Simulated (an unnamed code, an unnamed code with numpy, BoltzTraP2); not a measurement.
# Rb3SI (invented, antiperovskite type): deformation potentials from strained cells, part 2 of 2

Wanted: volume and shear deformation potentials of Rb3SI (invented, antiperovskite type), with elastic constants from the same runs. The cell was relaxed beforehand at this level; its volume lies 25.2 % under that of the starting entry.

unnamed code; DFT LDA, scalar-relativistic, plane waves, PAW.

So far. Step 6 (Strained cell: along z, +0.5 %): At this level the gap is 1.02 eV on the k-mesh of the self-consistent run, which can miss the band edges. Step 7 (Strained cell: along z, -0.5 %): The run ends at a pressure of 0.07 GPa.

## Step 8: Strained cell: shear along [111], +0.5 % (continued)

From the run's Fermi level; bands 1 to 25 are filled. Levels at the listed points:

| k1 | k2 | k3 | band 23 (eV) | band 24 (eV) | band 25 (eV) | band 26 (eV) | band 27 (eV) | band 28 (eV) |
| --- | --- | --- | --- | --- | --- | --- | --- | --- |
| 0 | 0 | 0 | -0.5122 | -0.5122 | -0.5093 | 0.5093 | 2.093 | 2.093 |
| 0 | 0 | 0 | -0.5122 | -0.5122 | -0.5093 | 0.5093 | 2.093 | 2.093 |

The run ends at a pressure of 0.00 GPa.

## Step 9: Strained cell: shear along [111], -0.5 %

The same strain reversed: the difference of the two runs gives the linear term.

The cell differs from the one that the last finished run ended in (α 89.4 → 90.6°, β 89.4 → 90.6°, γ 89.4 → 90.6°).

input.yaml reads:

```yaml
crystal:
  lattice:
    - [6.0988386728, -0.0304941934, -0.0304941934]
    - [-0.0304941934, 6.0988386728, -0.0304941934]
    - [-0.0304941934, -0.0304941934, 6.0988386728]
  atoms:
    - { symbol: I, position: [0.0, 0.0, 0.0] }
    - { symbol: S, position: [0.5, 0.5, 0.5] }
    - { symbol: Rb, position: [0.5, 0.5, 0.0] }
    - { symbol: Rb, position: [0.5, 0.0, 0.5] }
    - { symbol: Rb, position: [0.0, 0.5, 0.5] }
kpoints:
  mp_grid: { grid: [4, 4, 4] }
hamiltonian:
  xc: lda
scf:
  occupations: { method: gaussian, width: 0.01 }
  n_extra_bands: 9
output:
  forces: true
  stress: true
  eigenvalues: true
  eigenstates: { kpoints: [[0.0, 0.0, 0.0], [0.0, 0.0, 0.0]] }
  write_potential: true
  volumetric_format: npy
```

Run with:

```
$ dft run input.yaml --threads 4 --pin off --max-ram 9216MiB --backend cpu --events-out ev --progress --plain --runs-dir out
```

Numbers of over 12 decimals in the logs are rounded to 6 here.

The log of the run:

```text
[...]
Crystal: 5 atoms, lattice volume = 226.834 Å³
Basis set: ecut = 420 eV, 4421 PW (Γ)
Bands: 34, of which v1, the nominal top of the filled ones, is band 25 counted from 1 (24 counted from 0)
Symmetry: 12 space group operations
[...]
k-points: 13 of 64
[...]
k-point 0: bands = [... 21 lower, 1.0270, 3.2729, 3.2752, 3.2752, 4.2950, 5.8789, 5.8789, 6.8501, ... 5 higher]
  k-point 1: bands = [... 21 lower, 1.0068, 2.7010, 3.2070, 3.2104, 4.8970, 6.2110, 6.2415, 7.0474, ... 5 higher]
  k-point 2: bands = [... 21 lower, 0.9873, 2.2407, 3.1464, 3.1512, 5.6553, 6.4227, 6.7217, 7.3875, ... 5 higher]
  k-point 12: bands = [... 21 lower, 0.9108, 2.0387, 2.0387, 2.0593, 6.7179, 6.7179, 6.8028, 6.9477, ... 5 higher]
[key lines of the parts left out:]
SCF converged after 7 iterations
Free energy (F): -17743.255468 eV
Fermi energy:    3.785112 eV
P = ⅓ Tr σ = -0.0047 GPa (-0.047 kbar)
```

Elapsed: 2.7 s, on 4 threads of Intel Xeon Platinum 8259CL at 2.50GHz (Skylake/Cascade Lake), shared host; peak memory 0.6 GiB.

From the run's Fermi level; bands 1 to 25 are filled. Levels at the listed points:

| k1 | k2 | k3 | band 23 (eV) | band 24 (eV) | band 25 (eV) | band 26 (eV) | band 27 (eV) | band 28 (eV) |
| --- | --- | --- | --- | --- | --- | --- | --- | --- |
| 0 | 0 | 0 | -0.5122 | -0.5099 | -0.5099 | 0.5099 | 2.094 | 2.094 |
| 0 | 0 | 0 | -0.5122 | -0.5099 | -0.5099 | 0.5099 | 2.094 | 2.094 |

The run ends at a pressure of 0.00 GPa.

## Step 10: Deformation potentials

Levels of different cells share no zero. Differences between bands need none; single edges are taken against the potential at the nuclei and a deep semicore band.

This step: DFT LDA, scalar-relativistic, plane waves, PAW (unnamed code with numpy post-processing).

Numbers from this step:

```yaml
bulk_modulus: 13.9 GPa
conduction_volume_potential: -2.251 eV, from the deepest semicore band
valence_volume_potential: -2.811 eV, from the deepest semicore band
c11: 38 GPa
c12: 2 GPa
c44: 2.8 GPa
shear_deformation_potential_b: -1.729 eV (Bir-Pikus, valence band at Γ)
shear_deformation_potential_d: 0.099 eV (Bir-Pikus, valence band at Γ)
effective_acoustic_potentials: 2.25, 4.07 eV, electrons and holes, as the scattering model takes them: the volume part, with a shear part where a uniaxial potential or b and d were obtained; below cubic symmetry the r.m.s. over the strain directions that were run, each counted once
volume_deformation_potential_of_the_gap: 0.559 eV, dE_gap/dlnV
pressure_coefficient_of_the_gap: -40.1 meV/GPa
```

Central differences at +-0.005; hydro per unit volume strain; trig: xy = yz = xz; mean over a degenerate set; potential at the nuclei: smooth potential under a Gaussian of 0.2 Å, mean over atoms; neither reference gives absolute potentials. Deformation, by row:

| strain | band | point | kx (Å⁻¹) | ky (Å⁻¹) | kz (Å⁻¹) | dE/d(strain), from the electrostatic potential at the nuclei (eV) | the same from the deepest semicore band (eV) | lowest branch less the mean (eV) | highest branch less the mean (eV) |
| --- | --- | --- | --- | --- | --- | --- | --- | --- | --- |
| hydro | conduction | Γ | 0 | 0 | 0 | 0.304 | -2.251 | - | - |
| hydro | valence | Γ | 0 | 0 | 0 | -0.255 | -2.811 | 0 | 0 |
| zz | conduction | Γ | 0 | 0 | 0 | 0.321 | -2.178 | - | - |
| zz | valence | Γ | 0 | 0 | 0 | -0.244 | -2.742 | -3.457 | 1.729 |
| trig | conduction | Γ | 0 | 0 | 0 | 0.001 | 0.006 | - | - |
| trig | valence | Γ | 0 | 0 | 0 | 0 | 0.005 | -0.171 | 0.342 |

One per cent more volume, by uniform scaling, moves the gap of 1.02 eV by +6 meV.

## Step 11: What came out

```
bulk modulus                            : 13.9 GPa
conduction volume potential             : -2.251 eV, from the deepest semicore band
valence volume potential                : -2.811 eV, from the deepest semicore band
C11                                     : 38 GPa
C12                                     : 2 GPa
C44                                     : 2.8 GPa
shear deformation potential b           : -1.729 eV (Bir-Pikus, valence band at Γ)
shear deformation potential d           : 0.099 eV (Bir-Pikus, valence band at Γ)
effective acoustic potentials           : 2.25, 4.07 eV, electrons and holes, as the scattering model takes them: the volume part, with a shear part where a uniaxial potential or b and d were obtained; below cubic symmetry the r.m.s. over the strain directions that were run, each counted once
volume deformation potential of the gap : 0.559 eV, dE_gap/dlnV
pressure coefficient of the gap         : -40.1 meV/GPa
```

In words: The gap changes by 0.56 eV per unit of uniform volume strain, and by -40 meV per GPa of hydrostatic pressure. Uniform shrinking of the cell narrows the gap. Differences between bands need no reference. Shifts of a single edge depend on the reference, and neither one used here is absolute. Spin–orbit coupling is left out, which can shift and split bands of the heavier elements. The structure was built on a prototype and is not known to exist; its stability against other structures was not tested. A zone-centre mode is imaginary: this structure is unstable and would distort.

[Launcher and loader lines and one remark on files are left out of these logs.]

[Logs are printed without paths, hosts, clocks, repeated set-up lines and the standing remarks that a program may print on its own settings, such as how far it seeks lower states.]

[Hosts, paths, dates, database ids (printed as entryN), source tags and the programs' standing remarks are cut or masked in the printed files.]
